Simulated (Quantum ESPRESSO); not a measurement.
# Band extrema and thermoelectric coefficients of NaTlCl2 (invented, CuAu-ordered zincblende type), part 3 of 8

How do electrons and holes move in NaTlCl2 (invented, CuAu-ordered zincblende type)? Find the band edges, their curvature and the transport coefficients against doping.

Quantum ESPRESSO 7.5; DFT LDA, scalar-relativistic, plane waves, GBRV ultrasoft pseudopotentials.

So far, gap on the ground-state mesh (eV): step 2 (a first look on a coarse mesh) 2.35; step 3 (relaxing the structure) 2.91. The relaxed cell has a = 4.550, c = 6.444 Å (conventional setting).

## Step 4: Ground state

The self-consistent density of the unstrained cell, on which its band runs build.

The input, scf.in:

```
&control
   calculation = 'scf'
   prefix = 'x'
   outdir = './tmp'
   pseudo_dir = './pseudo'
   tprnfor = .true.
   tstress = .true.
/
&system
   ibrav = 0
   nat = 4
   ntyp = 3
   ecutwfc = 45.0
   ecutrho = 270.0
   occupations = 'fixed'
   nbnd = 20
/
&electrons
   conv_thr = 1.0d-12
   mixing_beta = 0.7
   electron_maxstep = 100
/
ATOMIC_SPECIES
 Na     22.9898  Na.upf
 Tl    204.3800  Tl.upf
 Cl     35.4500  Cl.upf
CELL_PARAMETERS angstrom
     4.550387703    0.000000000    0.000000000
     0.000000000    4.550387703    0.000000000
     0.000000000    0.000000000    6.443850544
ATOMIC_POSITIONS crystal
 Na     0.000000000   0.000000000   0.000000000
 Tl     0.500000000   0.500000000   0.500000000
 Cl     0.000000000   0.500000000   0.205896582
 Cl     0.500000000   0.000000000   0.794103418
K_POINTS automatic
 6 6 4 0 0 0
```

The run is started by

```sh
> OMP_NUM_THREADS=1 mpirun -n 4 pw.x -nk 4 -in scf.in > scf.out
```

The log of the run:

```text
[banner, memory and clock lines left out]
Program PWSCF v.7.5

     Message from routine setup:
     using ibrav=0 with symmetry is DISCOURAGED, use correct ibrav instead

     G-vector sticks info

     bravais-lattice index     =            0
     lattice parameter (alat)  =       8.5990  a.u.
     unit-cell volume          =     900.4070 (a.u.)^3
     number of atoms/cell      =            4
     number of atomic types    =            3
     number of electrons       =        36.00
     number of Kohn-Sham states=           20
     kinetic-energy cutoff     =      45.0000  Ry
     charge density cutoff     =     270.0000  Ry
     scf convergence threshold =      1.0E-12
     mixing beta               =       0.7000
     number of iterations used =            8  plain     mixing
     Exchange-correlation=  SLA  PZ   NOGX NOGC
                           (   1   1   0   0   0   0   0)

     celldm(1)=   8.598987  celldm(2)=   0.000000  celldm(3)=   0.000000
     celldm(4)=   0.000000  celldm(5)=   0.000000  celldm(6)=   0.000000

     crystal axes: (cart. coord. in units of alat)
               a(1) = (   1.000000   0.000000   0.000000 )
               a(2) = (   0.000000   1.000000   0.000000 )
               a(3) = (   0.000000   0.000000   1.416110 )

     reciprocal axes: (cart. coord. in units 2 pi/alat)
               b(1) = (  1.000000  0.000000  0.000000 )
               b(2) = (  0.000000  1.000000  0.000000 )
               b(3) = (  0.000000  0.000000  0.706160 )

     PseudoPot. # 1 for Na read from file:
     ./pseudo/Na.upf
     Pseudo is Ultrasoft, Zval =  9.0
     Using radial grid of  819 points,  5 beta functions with:
                l(1) =   0
                l(2) =   0
                l(3) =   1
                l(4) =   1
                l(5) =   2
     Q(r) pseudized with  8 coefficients,  rinner =    1.250   1.250   1.250
                                                       1.250   1.250

     PseudoPot. # 2 for Tl read from file:
     ./pseudo/Tl.upf
     Pseudo is Ultrasoft + core correction, Zval = 13.0
     Using radial grid of  899 points,  6 beta functions with:
                l(1) =   0
                l(2) =   0
                l(3) =   1
                l(4) =   1
                l(5) =   2
                l(6) =   2
     Q(r) pseudized with  6 coefficients,  rinner =    1.100   1.100   1.100
                                                       1.100   1.100

     PseudoPot. # 3 for Cl read from file:
     ./pseudo/Cl.upf
     Pseudo is Ultrasoft + core correction, Zval =  7.0
     Using radial grid of  909 points,  6 beta functions with:
                l(1) =   0
                l(2) =   0
                l(3) =   1
                l(4) =   1
                l(5) =   2
                l(6) =   2
     Q(r) pseudized with  8 coefficients,  rinner =    1.300   1.300   1.300
                                                       1.300   1.300

     atomic species   valence    mass     pseudopotential
     Na                9.00    22.98980     Na( 1.00)
     Tl               13.00   204.38000     Tl( 1.00)
     Cl                7.00    35.45000     Cl( 1.00)

      8 Sym. Ops. (no inversion) found

   Cartesian axes

     site n.     atom                  positions (alat units)
         1        Na     tau(   1) = (   0.0000000   0.0000000   0.0000000  )
         2        Tl     tau(   2) = (   0.5000000   0.5000000   0.7080551  )
         3        Cl     tau(   3) = (   0.0000000   0.5000000   0.2915723  )
         4        Cl     tau(   4) = (   0.5000000   0.0000000   1.1245380  )

     number of k points=    30
                       cart. coord. in units 2pi/alat
        k(    1) = (   0.0000000   0.0000000   0.0000000), wk =   0.0138889
        k(    2) = (   0.0000000   0.0000000   0.1765399), wk =   0.0277778
        k(    3) = (   0.0000000   0.0000000  -0.3530799), wk =   0.0138889
        k(    4) = (   0.0000000   0.1666667   0.0000000), wk =   0.0555556
        k(    5) = (   0.0000000   0.1666667   0.1765399), wk =   0.1111111
        k(    6) = (   0.0000000   0.1666667  -0.3530799), wk =   0.0555556
        k(    7) = (   0.0000000   0.3333333   0.0000000), wk =   0.0555556
        k(    8) = (   0.0000000   0.3333333   0.1765399), wk =   0.1111111
        k(    9) = (   0.0000000   0.3333333  -0.3530799), wk =   0.0555556
        k(   10) = (   0.0000000  -0.5000000   0.0000000), wk =   0.0277778
        k(   11) = (   0.0000000  -0.5000000   0.1765399), wk =   0.0555556
        k(   12) = (   0.0000000  -0.5000000  -0.3530799), wk =   0.0277778
        k(   13) = (   0.1666667   0.1666667   0.0000000), wk =   0.0555556
        k(   14) = (   0.1666667   0.1666667   0.1765399), wk =   0.1111111
        k(   15) = (   0.1666667   0.1666667  -0.3530799), wk =   0.0555556
        k(   16) = (   0.1666667   0.3333333   0.0000000), wk =   0.1111111
[...]
k(   23) = (   0.3333333   0.3333333   0.1765399), wk =   0.1111111
        k(   24) = (   0.3333333   0.3333333  -0.3530799), wk =   0.0555556
        k(   25) = (   0.3333333  -0.5000000   0.0000000), wk =   0.0555556
        k(   26) = (   0.3333333  -0.5000000   0.1765399), wk =   0.1111111
        k(   27) = (   0.3333333  -0.5000000  -0.3530799), wk =   0.0555556
        k(   28) = (  -0.5000000  -0.5000000   0.0000000), wk =   0.0138889
        k(   29) = (  -0.5000000  -0.5000000   0.1765399), wk =   0.0277778
        k(   30) = (  -0.5000000  -0.5000000  -0.3530799), wk =   0.0138889

     Dense  grid:    67475 G-vectors     FFT dimensions: (  45,  45,  64)

     Smooth grid:    36629 G-vectors     FFT dimensions: (  40,  40,  54)

     Initial potential from superposition of free atoms

     starting charge      35.9910, renormalised to      36.0000

     negative rho (up, down):  7.681E-02 0.000E+00
     Starting wfcs are   22 randomized atomic wfcs

     per-process dynamical memory:    57.0 Mb

     Self-consistent Calculation

     iteration #  1     ecut=    45.00 Ry     beta= 0.70
     Davidson diagonalization with overlap
     ethr =  1.00E-02,  avg # of iterations =  2.0

     Threshold (ethr) on eigenvalues was too large:
     Diagonalizing with lowered threshold

     Davidson diagonalization with overlap
     ethr =  4.99E-04,  avg # of iterations =  2.1

     negative rho (up, down):  7.730E-02 0.000E+00

     total energy              =    -306.85422265 Ry
     estimated scf accuracy    <       0.16969320 Ry

     iteration #  2     ecut=    45.00 Ry     beta= 0.70
     Davidson diagonalization with overlap
     ethr =  4.71E-04,  avg # of iterations =  2.8

[...]
Davidson diagonalization with overlap
     ethr =  2.41E-11,  avg # of iterations =  7.5

     negative rho (up, down):  7.511E-02 0.000E+00

     total energy              =    -306.92455690 Ry
     estimated scf accuracy    <          1.1E-09 Ry

     iteration # 10     ecut=    45.00 Ry     beta= 0.70
     Davidson diagonalization with overlap
     ethr =  3.09E-12,  avg # of iterations =  5.1

     negative rho (up, down):  7.511E-02 0.000E+00

     total energy              =    -306.92455690 Ry
     estimated scf accuracy    <          6.2E-09 Ry

     iteration # 11     ecut=    45.00 Ry     beta= 0.70
     Davidson diagonalization with overlap
     ethr =  3.09E-12,  avg # of iterations =  3.0

     negative rho (up, down):  7.511E-02 0.000E+00

     total energy              =    -306.92455690 Ry
     estimated scf accuracy    <          4.2E-11 Ry

     iteration # 12     ecut=    45.00 Ry     beta= 0.70
     Davidson diagonalization with overlap
     ethr =  1.16E-13,  avg # of iterations =  4.7

     negative rho (up, down):  7.511E-02 0.000E+00

     total energy              =    -306.92455690 Ry
     estimated scf accuracy    <          1.0E-11 Ry

     iteration # 13     ecut=    45.00 Ry     beta= 0.70
     Davidson diagonalization with overlap
     ethr =  1.00E-13,  avg # of iterations =  2.0

     negative rho (up, down):  7.511E-02 0.000E+00

     End of self-consistent calculation

          k = 0.0000 0.0000 0.0000 (  4551 PWs)   bands (ev):

   -48.0747 -20.6058 -20.5839 -20.5839 -12.2193 -12.0316  -8.0865  -8.0794
    -8.0794  -8.0537  -8.0392  -3.1582  -0.6428  -0.6428  -0.2936  -0.1107
    -0.1107   0.3151   5.1721   6.3240

          k = 0.0000 0.0000 0.1765 (  4582 PWs)   bands (ev):

   -48.0747 -20.6058 -20.5839 -20.5839 -12.1982 -12.0524  -8.0905  -8.0798
    -8.0798  -8.0538  -8.0387  -3.1589  -0.5715  -0.5715  -0.5693  -0.1902
    -0.1902   0.7479   4.8167   6.6995

          k = 0.0000 0.0000-0.3531 (  4586 PWs)   bands (ev):

   -48.0747 -20.6058 -20.5839 -20.5839 -12.1677 -12.0825  -8.0944  -8.0802
    -8.0802  -8.0538  -8.0383  -3.1595  -0.7302  -0.4300  -0.4300  -0.3398
    -0.3398   1.0942   4.4730   7.0302

          k = 0.0000 0.1667 0.0000 (  4577 PWs)   bands (ev):

   -48.0747 -20.6054 -20.5859 -20.5838 -12.1970 -12.0344  -8.0976  -8.0787
    -8.0579  -8.0509  -8.0324  -3.1460  -0.8140  -0.5949  -0.4940  -0.3314
    -0.1320   0.7322   5.3217   5.8565

          k = 0.0000 0.1667 0.1765 (  4583 PWs)   bands (ev):

   -48.0747 -20.6054 -20.5859 -20.5838 -12.1787 -12.0522  -8.0987  -8.0790
    -8.0579  -8.0522  -8.0322  -3.1654  -0.7717  -0.6680  -0.5317  -0.2347
    -0.1992   0.8839   5.1029   5.9695

          k = 0.0000 0.1667-0.3531 (  4592 PWs)   bands (ev):

   -48.0747 -20.6055 -20.5859 -20.5838 -12.1524 -12.0780  -8.0999  -8.0794
    -8.0579  -8.0535  -8.0320  -3.1839  -0.8977  -0.4311  -0.4090  -0.3948
    -0.3258   1.0609   4.8688   6.0988

          k = 0.0000 0.3333 0.0000 (  4594 PWs)   bands (ev):

   -48.0747 -20.6046 -20.5901 -20.5837 -12.1431 -12.0490  -8.0956  -8.0771
    -8.0661  -8.0189  -8.0167  -3.1461  -0.9910  -0.8462  -0.5252  -0.4723
    -0.2008   1.1385   5.0493   6.0631

          k = 0.0000 0.3333 0.1765 (  4595 PWs)   bands (ev):

   -48.0747 -20.6046 -20.5901 -20.5837 -12.1324 -12.0590  -8.0951  -8.0774
    -8.0660  -8.0185  -8.0161  -3.2011  -1.1049  -0.7440  -0.4334  -0.3382
    -0.2352   1.0131   5.1447   5.9283

          k = 0.0000 0.3333-0.3531 (  4596 PWs)   bands (ev):

[...]
-0.2979   0.8827   5.2375   5.8292

          k = 0.0000-0.5000 0.0000 (  4610 PWs)   bands (ev):

[...]
-0.3008   1.2840   4.8922   6.2515

          k = 0.0000-0.5000 0.1765 (  4592 PWs)   bands (ev):

[...]
-0.2924   1.0437   4.9415   6.3265

          k = 0.0000-0.5000-0.3531 (  4596 PWs)   bands (ev):

[...]
-0.2840   0.7362   4.9902   6.4025

          k = 0.1667 0.1667 0.0000 (  4561 PWs)   bands (ev):

[...]
-0.2240   0.9438   5.5410   5.5705

          k = 0.1667 0.1667 0.1765 (  4581 PWs)   bands (ev):

[...]
-0.2200   1.0173   5.3584   5.8548

          k = 0.1667 0.1667-0.3531 (  4598 PWs)   bands (ev):

[...]
-0.2523   1.1041   5.2556   6.0838

          k = 0.1667 0.3333 0.0000 (  4579 PWs)   bands (ev):

[...]
-0.3186   1.2011   5.0566   5.9502

          k = 0.1667 0.3333 0.1765 (  4593 PWs)   bands (ev):

[...]
k = 0.1667 0.3333-0.3531 (  4604 PWs)   bands (ev):

[...]
k = 0.1667-0.5000 0.0000 (  4604 PWs)   bands (ev):

[...]
k = 0.1667-0.5000 0.1765 (  4604 PWs)   bands (ev):

[...]
k = 0.1667-0.5000-0.3531 (  4596 PWs)   bands (ev):

[...]
k = 0.3333 0.3333 0.0000 (  4581 PWs)   bands (ev):

[...]
k = 0.3333 0.3333 0.1765 (  4594 PWs)   bands (ev):

[...]
-0.3940   1.2853   5.2292   5.4261

          k = 0.3333 0.3333-0.3531 (  4594 PWs)   bands (ev):

[...]
-0.3236   1.3450   5.5978   5.6010

          k = 0.3333-0.5000 0.0000 (  4604 PWs)   bands (ev):

[...]
-0.4760   1.2074   4.7881   5.1076

          k = 0.3333-0.5000 0.1765 (  4600 PWs)   bands (ev):

[...]
-0.4459   1.3184   5.0473   5.3620

          k = 0.3333-0.5000-0.3531 (  4572 PWs)   bands (ev):

   -48.0747 -20.6029 -20.5921 -20.5898 -12.0584 -12.0560  -8.0855  -8.0706
    -8.0270  -8.0005  -7.9982  -3.1852  -1.1190  -1.1018  -0.7197  -0.5694
    -0.4344   1.4302   5.3711   5.6673

          k =-0.5000-0.5000 0.0000 (  4544 PWs)   bands (ev):

   -48.0746 -20.6024 -20.5920 -20.5920 -12.0474 -12.0474  -8.0909  -8.0589
    -8.0171  -8.0014  -8.0014  -3.2808  -1.1136  -0.7149  -0.6396  -0.6396
    -0.4811   1.1246   4.7378   4.7378

          k =-0.5000-0.5000 0.1765 (  4576 PWs)   bands (ev):

   -48.0746 -20.6024 -20.5920 -20.5920 -12.0476 -12.0476  -8.0907  -8.0590
    -8.0162  -7.9993  -7.9993  -3.2241  -1.0796  -0.9626  -0.6844  -0.6844
    -0.5249   1.3625   5.0546   5.0546

          k =-0.5000-0.5000-0.3531 (  4536 PWs)   bands (ev):

   -48.0746 -20.6024 -20.5920 -20.5920 -12.0477 -12.0477  -8.0906  -8.0590
    -8.0151  -7.9973  -7.9973  -3.1603  -1.1803  -1.0396  -0.7276  -0.7276
    -0.5747   1.5640   5.4621   5.4621

     highest occupied, lowest unoccupied level (ev):     1.5640    4.4730

!    total energy              =    -306.92455690 Ry
     estimated scf accuracy    <          3.1E-13 Ry

     The total energy is the sum of the following terms:
     one-electron contribution =    -152.24493173 Ry
     hartree contribution      =      90.82411343 Ry
     xc contribution           =     -94.62368586 Ry
     ewald contribution        =    -150.88005274 Ry

     convergence has been achieved in  13 iterations

     negative rho (up, down):  7.511E-02 0.000E+00

     Forces acting on atoms (cartesian axes, Ry/au):

     atom    1 type  1   force =     0.00000000    0.00000000    0.00000000
     atom    2 type  2   force =     0.00000000    0.00000000    0.00000000
     atom    3 type  3   force =     0.00000000    0.00000000    0.00000188
     atom    4 type  3   force =     0.00000000    0.00000000   -0.00000188

     Total force =     0.000003     Total SCF correction =     0.000001
     SCF correction compared to forces is large: reduce conv_thr to get better values

     Computing stress (Cartesian axis) and pressure

     negative rho (up, down):  7.511E-02 0.000E+00
          total   stress  (Ry/bohr**3)                   (kbar)     P=       -0.57
  -0.00000407   0.00000000   0.00000000           -0.60        0.00        0.00
   0.00000000  -0.00000407   0.00000000            0.00       -0.60        0.00
   0.00000000   0.00000000  -0.00000339            0.00        0.00       -0.50

     XML data file, charge density, pseudopotentials, collected wavefunctions
```

Elapsed: 23 s, on 4 MPI ranks of Intel Xeon Platinum 8375C at 2.90GHz (Ice Lake), shared host; peak memory 0.17 GiB.

At this level the gap is 2.91 eV on the k-mesh of the self-consistent run, which can miss the band edges.

[end of part 3 of 8]

[Launcher and loader lines and one remark on files are left out of these logs.]

[Logs are printed without paths, hosts, clocks, repeated set-up lines and the standing remarks that a program may print on its own settings, such as how far it seeks lower states.]

[Hosts, paths, dates, database ids (printed as entryN), source tags and the programs' standing remarks are cut or masked in the printed files.]
